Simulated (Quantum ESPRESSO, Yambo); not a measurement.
An input for Quantum ESPRESSO 7.5 (TeWSe (2H monolayer (Janus))):

```
&control
  calculation = 'scf'
  prefix = 'x'
  outdir = 'o'
  pseudo_dir = 'pseudo'
/
&system
  ibrav = 0
  nat = 3
  ntyp = 3
  ecutwfc = 104.0
  nbnd = 36
  force_symmorphic = .true.
/
&electrons
  conv_thr = 1e-10
  electron_maxstep = 80
  mixing_beta = 0.5
/
ATOMIC_SPECIES
  W 183.84 W.upf
  Se 78.971 Se.upf
  Te 127.6 Te.upf
CELL_PARAMETERS angstrom
  3.4402116948 0.0000000003 0.0000000000
  -1.7201058477 2.9793107220 0.0000000000
  0.0000000000 0.0000000000 17.0000000000
ATOMIC_POSITIONS crystal
  W 0.3333333333 0.6666666667 0.5049870428
  Se 0.6666666667 0.3333333333 0.6004379078
  Te 0.6666666667 0.3333333333 0.3945750494
K_POINTS automatic
  12 12 1 0 0 0
```

```sh
OMP_NUM_THREADS=1 mpirun -n 4 pw.x -nk 4 -in pw.in > pw.out
```

Question: How long will it take on 4 MPI ranks of Arm Neoverse V2, shared host, and how much memory?

It took 1.8 min; on shared hardware allow 55 s to 3.7 min. Peak host memory was 1.0 GiB.

[Paths, hosts, dates, memory and timing lines, banners, echoed tables and standing remarks are left out of the program output.]

[Logs are printed without paths, hosts, clocks, repeated set-up lines and the standing remarks that a program may print on its own settings, such as how far it seeks lower states.]

[Runs of the session that timed out or met a known fault of the program may be left out.]

[Hosts, paths, dates, database ids (printed as entryN), source tags and the programs' standing remarks are cut or masked in the printed files.]
